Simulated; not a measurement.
# Simulated STM of Pb(111)-(√3×√3)R30°-Cu surface alloy, part 2 of 4

What would an STM show on Pb(111)-(√3×√3)R30°-Cu surface alloy at several biases?

Plane-wave DFT, PBE, built-in PAW (the session's first sound run).

So far, work function, upper face (eV): step 2 (relaxation) 3.84.

## (3) Images and spectra

This step: plane-wave DFT, PBE, built-in PAW; Tersoff-Hamann images.

In the Tersoff-Hamann model the current follows the density of the states between the Fermi level and the bias, at the tip's place. That density is a faint tail, so the mesh is dense, empty bands are added and converged tightly, and narrow windows give the spectrum.

Contents of input.yaml:

```yaml
crystal:
  lattice:
    - [6.0624871134, 0.0, 0.0]
    - [3.0312435567, 5.2502678503, 0.0]
    - [0.0, 0.0, 25.8736514975]
  atoms:
    - { symbol: Pb, position: [0.0, 0.0, 0.3285195366] }
    - { symbol: Pb, position: [0.3333333333, 0.3333333333, 0.3285195366] }
    - { symbol: Pb, position: [0.6666666667, 0.6666666667, 0.3285195366] }
    - { symbol: Pb, position: [1.7e-09, 0.6666666667, 0.4389749098] }
    - { symbol: Pb, position: [0.3333333317, 1.7e-09, 0.4389749098] }
    - { symbol: Pb, position: [0.6666666667, 0.3333333317, 0.4389749098] }
    - { symbol: Pb, position: [0.0052865687, 0.3280467646, 0.5596980373] }
    - { symbol: Pb, position: [0.3280467646, 0.6666666667, 0.5596980373] }
    - { symbol: Pb, position: [0.6666666667, 0.0052865687, 0.5596980373] }
    - { symbol: Pb, position: [0.0, 0.0, 0.6656406511] }
    - { symbol: Pb, position: [0.3333333333, 0.3333333333, 0.6656406511] }
    - { symbol: Cu, position: [0.6666666667, 0.6666666667, 0.6344368174] }
kpoints:
  mp_grid: { grid: [12, 12, 1] }
hamiltonian:
  xc: pbe
scf:
  occupations: { method: fermi_dirac, width: 0.05 }
  convergence: { dr2_threshold: 1.0e-09 }
  n_extra_bands: 25
efield:
  axis: 3
  dipole_correction: true
  ramp_position: 0.97
  ramp_width: 0.06
output:
  band_densities:
    - { e_range: [-0.3, 0] }
    - { e_range: [-1.0, 0] }
    - { e_range: [-2.0, 0] }
    - { e_range: [0, 0.3] }
    - { e_range: [0, 1.0] }
    - { e_range: [0, 2.0] }
    - { e_range: [-2.0, -1.8] }
    - { e_range: [-1.8, -1.6] }
    - { e_range: [-1.6, -1.4] }
    - { e_range: [-1.4, -1.2] }
    - { e_range: [-1.2, -1.0] }
    - { e_range: [-1.0, -0.8] }
    - { e_range: [-0.8, -0.6] }
    - { e_range: [-0.6, -0.4] }
    - { e_range: [-0.4, -0.2] }
    - { e_range: [-0.2, 0.0] }
    - { e_range: [0.0, 0.2] }
    - { e_range: [0.2, 0.4] }
    - { e_range: [0.4, 0.6] }
    - { e_range: [0.6, 0.8] }
    - { e_range: [0.8, 1.0] }
    - { e_range: [1.0, 1.2] }
    - { e_range: [1.2, 1.4] }
    - { e_range: [1.4, 1.6] }
    - { e_range: [1.6, 1.8] }
    - { e_range: [1.8, 2.0] }
  band_residual_tolerance: 0.0001
  dos: { projected: true, e_range: [-5, 4] }
  write_potential: true
  write_density: true
  volumetric_format: npy
```

Run with:

```sh
dft run input.yaml --threads 8 --pin off --max-ram 12288MiB --backend cpu --events-out ev --progress --plain --runs-dir out
```

Numbers of over 12 decimals in the logs are rounded to 6 here.

What it wrote:

```text
[...]
Crystal: 12 atoms, lattice volume = 823.550 Å³
Basis set: ecut = 420 eV, 16089 PW (Γ)
Bands: 112, of which v1, the nominal top of the filled ones, is band 87 counted from 1 (86 counted from 0)
Symmetry: 6 space group operations
[...]
k-points: 19 of 144 (time reversal used)
[...]
SCF iter   1: F=—  HF=-137593.619958 eV  |F-HF|=—  |Δ(HF+E_count)|=         —  Δρ=1.22e-3  dr2=3.38e-1  ethr=1.77e-3  p=0.010 e·Å  D=2.15e-3 V/Å  ΔV_dip=-0.06 eV  dr2_dipole=1.84e-1  V_vac-E_F(+/−)=3.63/3.69 eV  ⟨swp⟩=7.7  Hψ=9156  notcnv=0  defer=143
[...]
SCF iter  10: F=-137593.611963 eV  HF=-137593.611963 eV  |F-HF|=1.75e-10  |Δ(HF+E_count)|=   1.34e-8  Δρ=1.93e-7  dr2=3.85e-10  ethr=1.00e-12  p=-0.015 e·Å  D=-3.24e-3 V/Å  ΔV_dip=0.08 eV  dr2_dipole=5.09e-11  V_vac-E_F(+/−)=3.82/3.74 eV  ⟨swp⟩=16.1  Hψ=11358  notcnv=0
SCF 1 converged in 10 iterations: F = -137593.611963 eV  dr2 = 3.85e-10
[...]
WARN: The output density's exchange-correlation potential varies sharply where the density is thin. Do not read a vacuum level from v_tot or v_xc, or from such a field of the output density. On a cell that repeats whose density bears no net charge and no dipole along the vacuum's axis use v_es (v_loc + v_h of the components); under efield.dipole_correction with no amplitude use v_es + v_field, which holds any externa [...]
SCF converged after 10 iterations
Free energy (F): -137593.611963 eV
[...]
Internal energy: -137593.559535 eV  (E = F + TS)
E sigma→0 (E₀):  -137593.585749 eV
Entropy (-TS):   -0.052428 eV (-4.369 meV/atom)
Fermi energy:    2.499763 eV
Dipole field:    D = -0.003244 V/Å  (p = -0.014764 e·Å, saw-weighted, corrected)
Work function:   Φ+ = 3.8228 eV   Φ− = 3.7388 eV
[...]
--- Band table (eV; the first three rows and the last of 19) ---
  k-point 0: bands = [... 83 lower, 1.2486, 1.2713, 1.2713, 1.4097, 1.6445, 1.6445, 2.3114, 2.3114, ... 21 higher]
  k-point 1: bands = [... 83 lower, 1.1313, 1.1551, 1.4304, 1.4717, 1.9146, 1.9939, 2.4173, 2.5131, ... 21 higher]
  k-point 2: bands = [... 83 lower, 1.2697, 1.4299, 1.5231, 2.0300, 2.2422, 2.3671, 2.8041, 2.9751, ... 21 higher]
  k-point 18: bands = [... 83 lower, 1.4618, 1.7747, 2.1560, 2.1560, 2.4346, 3.0166, 3.0166, 3.8540, ... 21 higher]
--- Band densities, each state counted as filled ---
  window                                       electrons  max residual (eV)  cut levels
  e_range: [-0.3, 0]                            1.513889             3.4e-6           0
  e_range: [-1, 0]                              5.916667             3.4e-6           0
  e_range: [-2, 0]                             15.027778             3.4e-6           0
  e_range: [0, 0.3]                             2.583333             1.2e-5           0
  e_range: [0, 1]                               6.763889             2.4e-5           0
  e_range: [0, 2]                              15.652778             2.4e-5           0
  e_range: [-2, -1.8]                           2.361111             1.1e-6           0
  e_range: [-1.8, -1.6]                         1.708333             1.1e-6           0
  e_range: [-1.6, -1.4]                         1.305556             9.0e-7           0
  e_range: [-1.4, -1.2]                         1.875000             1.3e-6           0
  e_range: [-1.2, -1]                           1.861111             1.2e-6           0
  e_range: [-1, -0.8]                           1.694444             1.0e-6           0
  e_range: [-0.8, -0.6]                         0.902778             9.2e-7           0
  e_range: [-0.6, -0.4]                         1.500000             2.2e-6           0
  e_range: [-0.4, -0.2]                         0.763889             2.1e-6           0
  e_range: [-0.2, 0]                            1.055556             3.4e-6           0
  e_range: [0, 0.2]                             1.666667             1.1e-5           0
  e_range: [0.2, 0.4]                           1.250000             1.2e-5           0
  e_range: [0.4, 0.6]                           1.180556             2.4e-5           0
  e_range: [0.6, 0.8]                           1.375000             2.2e-5           0
  e_range: [0.8, 1]                             1.291667             2.2e-5           0
  e_range: [1, 1.2]                             2.208333             2.1e-5           0
  e_range: [1.2, 1.4]                           2.069444             1.5e-5           0
  e_range: [1.4, 1.6]                           1.319444             1.6e-5           0
  e_range: [1.6, 1.8]                           1.708333             1.6e-5           0
  e_range: [1.8, 2]                             1.583333             1.6e-5           0
```

Elapsed: 71 s, on 8 threads of Arm Neoverse N1, shared host; peak memory 4.4 GiB; 9 min of CPU time.

Reading the cycles: dr2 is the Hartree energy of the density residual (eV), the measure of convergence; HF is the Harris–Foulkes estimate of the energy, which meets the free energy F at convergence.

This step gave:

- energy at zero smearing: -137593.5857 eV
- work function, upper face: 3.823 eV
- work function, lower face: 3.739 eV
- dipole along the normal: -0.01476 e·Å
- decay constant at -0.3 V: 1.061 Å⁻¹
- decay constant at -1 V: 1.126 Å⁻¹
- decay constant at -2 V: 1.148 Å⁻¹
- decay constant at +0.3 V: 1.050 Å⁻¹
- decay constant at +1 V: 0.9720 Å⁻¹
- decay constant at +2 V: 0.8643 Å⁻¹
- step between the vacuum levels: 0.08394 eV

Tip height over the top atom over a1 and a2. Constant current at the density 1.939e-05 e/Å^3, sample bias +0.3 V.

Ten even steps from '0' (3.71 Å) to '9' (4.11 Å):
```
99998877665555566788999
99998876655444455678899
99998876554333334567889
99998876543322223456788
89998876543211112345678
88888876543210001234567
78888876543210000123567
78888877653210000013456
67888887654321000012356
67888888765432100012345
67889998876543211112345
67789999887654332222345
56789999988765543333345
66789999998876655444455
67789999999887766555556
67788999999988877666666
77888999999998888777777
88888999999999888888888
88888899999988888888888
99988888888888888999999
99998888887777788899999
99998887777667777889999
99998877766656667789999
```
Columns: a1 from 0 to 0.978; rows upwards: a2 from 0 to 0.978.

Tip height over the top atom over a1 and a2. Constant current at the density 7.242e-05 e/Å^3, sample bias +1 V.

Ten even steps from '_' (3.82 Å) to '@' (4.11 Å):
```
@@@@@@%%%%##**++++========--====++**##%%%%@@@@
@@@@@@@@%%##**++====------::----==++**##%%@@@@
@@@@@@%%%%##**++==--::::::::::::----++**##%%%%
%%%%%%%%%%##**++==--::..........::::==++**##%%
##%%%%%%####**++==--::....______..::--==++**##
**########****++--::::..__________..::--==++**
**########****++==--::..____________..::--==++
++**########**++==--::..____________....::==++
++**########****++==--::..____________..::--==
++****########****++--::::..__________..::--==
==++**##%%%%%%####**++==--::....______..::--==
==++**##%%%%%%%%%%##**++==--::..........::::==
==++**##%%@@@@@@%%%%##**++==--::::::::::::----
==++**##%%@@@@@@@@@@%%##**++====------::----==
==++**##%%@@@@@@@@@@%%%%##**++++========--====
++++**##%%@@@@@@@@@@@@%%%%##****++++++++++++++
******####%%@@@@@@@@@@%%%%####****************
##****####%%%%@@@@@@@@%%%%####################
############%%%%%%%%%%%%%%##########%%%%%%%%%%
%%%%%%##############################%%%%%%@@%%
@@@@%%%%########****************####%%%%@@@@@@
@@@@@@%%####********++++++++++++**##%%%%@@@@@@
@@@@@@%%%%##**++++++==========++++**##%%@@@@@@
```
Columns: a1 from 0 to 0.978; rows upwards: a2 from 0 to 0.978.

Tip height over the top atom over a1 and a2. Constant current at the density 3.902e-05 e/Å^3, sample bias -1 V.

Ten even steps from '0' (3.63 Å) to '9' (4.16 Å):
```
99998776655555556778999
99998776544444445677899
99998776543332334567789
89998776543221223456778
88888776543211112245677
78888776542110001134567
77888776543210000123456
67788776543210000012346
67788877654321000012345
56788887765421100011345
56788888776543211112245
56788999877654322122345
56788999987765433323345
56789999998776544444445
66788999999877665555555
66788999999987766666666
77788999999988777777777
77788899999988887777777
88888888898888888888888
98888888888888888889999
99988777777777778889999
99988777666666677889999
99998776655555566788999
```
Columns: a1 from 0 to 0.978; rows upwards: a2 from 0 to 0.978.

Tip height over the top atom over a1 and a2. Constant current at the density 5.917e-05 e/Å^3, sample bias -2 V.

Values in Å, 12 rows by 16 columns, each cell a mean:
```
4.15 4.14 4.11 4.07 4.01 3.96 3.92 3.89 3.88 3.88 3.90 3.95 4.00 4.06 4.11 4.14
4.12 4.12 4.11 4.07 4.01 3.94 3.87 3.81 3.78 3.77 3.79 3.84 3.91 3.98 4.05 4.09
4.06 4.09 4.09 4.06 4.01 3.93 3.86 3.77 3.72 3.69 3.69 3.73 3.80 3.88 3.97 4.03
4.01 4.05 4.07 4.06 4.02 3.95 3.88 3.79 3.72 3.66 3.64 3.66 3.71 3.79 3.89 3.96
3.97 4.02 4.06 4.07 4.05 4.00 3.94 3.85 3.77 3.69 3.65 3.65 3.68 3.74 3.83 3.91
3.95 4.01 4.07 4.09 4.09 4.06 4.02 3.94 3.87 3.79 3.73 3.70 3.70 3.74 3.81 3.89
3.95 4.01 4.07 4.11 4.13 4.12 4.09 4.03 3.97 3.90 3.85 3.80 3.79 3.80 3.84 3.89
3.96 4.01 4.07 4.11 4.14 4.15 4.13 4.10 4.06 4.00 3.96 3.92 3.90 3.90 3.91 3.93
4.01 4.03 4.06 4.10 4.12 4.14 4.14 4.12 4.10 4.06 4.03 4.01 4.00 4.00 3.99 4.00
4.07 4.06 4.06 4.07 4.09 4.10 4.11 4.10 4.09 4.07 4.06 4.06 4.07 4.07 4.08 4.07
4.12 4.10 4.08 4.06 4.05 4.05 4.05 4.04 4.04 4.04 4.04 4.06 4.09 4.11 4.12 4.13
4.15 4.13 4.10 4.06 4.02 3.99 3.97 3.96 3.95 3.96 3.98 4.01 4.06 4.10 4.13 4.15
```
Columns: a1 from 0 to 0.978; rows upwards: a2 from 0 to 0.978.

Density over a1 and a2. Constant height 4 Å over the top atom, sample bias -2 V.

Ten even steps from '_' (2.80 × 1e-5 e/Å³) to '@' (8.59 × 1e-5 e/Å³):
```
@@@@@@%%##**++====------------====++**##%%@@@@
@@@@@@%%##**++==----::::::::::----==++**##%%@@
%%@@@@%%##**++==--::::........::::--==++**##%%
%%%%%%%%##**++==--::..............::--==++**##
####%%####**++==--::....________....::--==++**
****######**++==--::....__________....::--==++
++****####**++==--::....____________....::--==
==++****##****++==--::..______________..::--==
==++****####**++==--::....____________....::--
==++****######**++==--::....__________....::--
--++**####%%####**++==--::....________....::--
--++**##%%%%%%%%##**++==--::..............::--
--==**##%%%%@@@@%%##**++==--::::........::::--
====**##%%@@@@@@@@%%##**++==----::::::::::----
==++**##%%@@@@@@@@@@%%##**++====------------==
==++****##%%@@@@@@@@@@%%##**++++==============
++++****##%%%%@@@@@@@@%%####****++++++++++++++
********####%%%%@@@@%%%%%%####****************
################%%%%%%########################
%%%%######****##########********######%%%%%%%%
@@%%%%####************************##%%%%@@@@@@
@@@@%%%%##****++++++++====++++++****##%%@@@@@@
@@@@@@%%##**++++======------====++****##%%@@@@
```
Columns: a1 from 0 to 0.978; rows upwards: a2 from 0 to 0.978.

The local density of states 4 A over the top atom by energy, zero at the Fermi level; values in e/(Å³ eV):

| energy (eV) | mean over the cell | over Cu (atom 12) | over Pb (atom 10) |
| --- | --- | --- | --- |
| -1.90 | 1.3e-5 | 8.3e-6 | 1.8e-5 |
| -1.70 | 7.2e-6 | 3.3e-6 | 1.1e-5 |
| -1.50 | 6.4e-6 | 4.1e-6 | 7.2e-6 |
| -1.30 | 2.7e-5 | 1.2e-5 | 3.8e-5 |
| -1.10 | 4.7e-5 | 1.8e-5 | 7.0e-5 |
| -0.90 | 6.0e-5 | 1.4e-5 | 9.9e-5 |
| -0.70 | 3.2e-5 | 5.8e-6 | 5.8e-5 |
| -0.50 | 4.4e-5 | 1.5e-5 | 6.8e-5 |
| -0.30 | 2.5e-5 | 2.4e-5 | 2.6e-5 |
| -0.10 | 3.5e-5 | 3.5e-5 | 3.4e-5 |
| 0.10 | 5.8e-5 | 2.8e-5 | 7.5e-5 |
| 0.30 | 5.3e-5 | 4.4e-5 | 6.2e-5 |
| 0.50 | 7.0e-5 | 6.1e-5 | 8.7e-5 |
| 0.70 | 9.9e-5 | 5.8e-5 | 1.4e-4 |
| 0.90 | 8.1e-5 | 7.0e-5 | 9.4e-5 |
| 1.10 | 2.1e-4 | 1.2e-4 | 3.0e-4 |
| 1.30 | 7.0e-4 | 3.2e-4 | 9.6e-4 |
| 1.50 | 8.0e-5 | 2.3e-5 | 1.1e-4 |
| 1.70 | 1.6e-4 | 1.0e-4 | 1.9e-4 |
| 1.90 | 1.3e-4 | 1.2e-4 | 1.5e-4 |

States from -2 to 0 eV. The planar mean of the window's density by height over the top atom:

| height over the top atom (Å) | planar mean of the window's density (e/Å³) |
| --- | --- |
| 1.50 | 0.0137 |
| 1.75 | 0.00847 |
| 2.00 | 0.00508 |
| 2.25 | 0.00298 |
| 2.50 | 0.00173 |
| 2.75 | 1.0e-3 |
| 3.00 | 5.7e-4 |
| 3.25 | 3.3e-4 |
| 3.50 | 1.9e-4 |
| 3.75 | 1.1e-4 |
| 4.00 | 5.9e-5 |
| 4.25 | 3.3e-5 |
| 4.50 | 1.9e-5 |
| 4.75 | 1.0e-5 |
| 5.00 | 5.8e-6 |
| 5.25 | 3.2e-6 |
| 5.50 | 1.8e-6 |
| 5.75 | 1.0e-6 |
| 6.00 | 5.6e-7 |
| 6.25 | 3.1e-7 |
| 6.50 | 1.7e-7 |
| 6.75 | 9.6e-8 |
| 7.00 | 5.3e-8 |

Projected DOS per atom over height of the atomic layer and energy from the Fermi level. Layers: Pb3 Pb3 Pb3 Cu Pb2 from below.

Ten even steps from '0' (0.0 states/eV) to '9' (13.9 states/eV), each cell a mean:
```
00000
00000
00000
00000
00000
00000
00000
00000
00000
00000
00000
00000
00000
00000
00010
00090
00040
00000
00000
00000
00000
00000
```
Columns: height of the atomic layer (Å) from 8.5 to 17.2 (not evenly spaced); rows upwards: energy from the Fermi level (eV) from -4.97 to 3.92.

Band density in the ca plane at fractional y = 0.667, with atoms of Pb and Cu within 0.2 Å of it.

Ten steps, logarithmic in the rise over the least value, from '0' (0.00 × 1e-2 Å⁻³) to '9' (7.50 × 1e-2 Å⁻³), each cell a mean:
```
33433334434543333334432222333322100000000000
34444434443434433334443333333321100000000000
34444444444444333334444444443321100000000000
43344444333444332233444456544321100000000000
33554344333333322223444489754321100000000000
33554344333333322223443499754321100000000000
43444444333333332233444466544321100000000000
44444443333444333334444444443321100000000000
34444433334444333323444433333321100000000000
34444332233444333224534333333321100000000000
34444322233444333335533333333322100000000000
34444322334444334345433333344332100000000000
34444333344444334444333333444432100000000000
34444333444444433444433223444432110000000000
33443334444433333444432123344432100000000000
33333334435543333344332112333332100000000000
```
Columns run along c (16.0 Å, from fractional 0.29 to 0.91 of the cell), rows up along a (6.1 Å). Atoms in or near the plane, at fractional coordinates: Pb at (0.33, 0.67), Pb at (0.44, 0.00), Pb at (0.56, 0.33), Cu at (0.63, 0.67).

Band density in the ca plane at fractional y = 0.667, with atoms of Pb and Cu within 0.2 Å of it.

Values in Å⁻³, 9 rows by 16 columns, each cell a mean:
```
0.01 0.02 0.01 0.02 0.02 0.01 0.01 0.01 0.01 0.01 0.01 0.00 0.00 0.00 0.00 0.00
0.02 0.02 0.02 0.02 0.02 0.01 0.01 0.01 0.01 0.02 0.01 0.00 0.00 0.00 0.00 0.00
0.02 0.03 0.02 0.01 0.01 0.01 0.01 0.01 0.05 0.15 0.01 0.00 0.00 0.00 0.00 0.00
0.02 0.02 0.02 0.01 0.01 0.01 0.01 0.02 0.03 0.09 0.01 0.00 0.00 0.00 0.00 0.00
0.02 0.02 0.02 0.01 0.01 0.01 0.02 0.02 0.01 0.01 0.01 0.00 0.00 0.00 0.00 0.00
0.01 0.01 0.01 0.01 0.01 0.01 0.02 0.02 0.01 0.01 0.01 0.00 0.00 0.00 0.00 0.00
0.01 0.01 0.01 0.01 0.01 0.01 0.02 0.02 0.02 0.01 0.01 0.01 0.00 0.00 0.00 0.00
0.01 0.01 0.01 0.01 0.02 0.01 0.02 0.02 0.01 0.01 0.02 0.01 0.00 0.00 0.00 0.00
0.01 0.01 0.01 0.01 0.02 0.01 0.01 0.01 0.01 0.01 0.01 0.01 0.00 0.00 0.00 0.00
```
Columns run along c (16.0 Å, from fractional 0.29 to 0.91 of the cell), rows up along a (6.1 Å). Atoms in or near the plane, at fractional coordinates: Pb at (0.33, 0.67), Pb at (0.44, 0.00), Pb at (0.56, 0.33), Cu at (0.63, 0.67).

Band density in the ca plane at fractional y = 0.667, with atoms of Pb and Cu within 0.2 Å of it.

Ten steps, logarithmic in the rise over the least value, from '0' (0.0 Å⁻³) to '9' (2.6 Å⁻³), each cell a mean:
```
11111112112222211111111111111100000000000000
11222222211122211111111111111000000000000000
22222222222222111111111122211000000000000000
22111222222211111111111255421100000000000000
22222122211111100111111489732100000000000000
22232122211111100111111489732100000000000000
22121122211111101111111356421100000000000000
22222221111111111122111122211000000000000000
12222111111111112222111111111000000000000000
11111111111111112222211111111100000000000000
11111111111111112222211211111110000000000000
11111111111111112212211222221110000000000000
11111111112221111221112222222110000000000000
11121111122222211122111112222111000000000000
11111112211222211111111111121110000000000000
11111112112222211111111111111110000000000000
```
Columns run along c (16.0 Å, from fractional 0.29 to 0.91 of the cell), rows up along a (6.1 Å). Atoms in or near the plane, at fractional coordinates: Pb at (0.33, 0.67), Pb at (0.44, 0.00), Pb at (0.56, 0.33), Cu at (0.63, 0.67).

By hand: a state at energy E under a flat barrier decays with κ = 0.512 √(barrier in eV) Å⁻¹. For the window at +0.3 V the mean barrier is 3.82 − (+0.15) = 3.67 eV, so κ = 0.98 Å⁻¹ for states at the zone centre; the fit gives 1.05 Å⁻¹. It is larger, as for states with momentum along the surface, which decay faster.

Over the biases and setpoints the corrugation runs from 0.019 to 0.97 Å.

[end of part 2 of 4]

[Logs are printed without paths, hosts, clocks, repeated set-up lines and the standing remarks that a program may print on its own settings, such as how far it seeks lower states.]

[Hosts, paths, dates, database ids (printed as entryN), source tags and the programs' standing remarks are cut or masked in the printed files.]
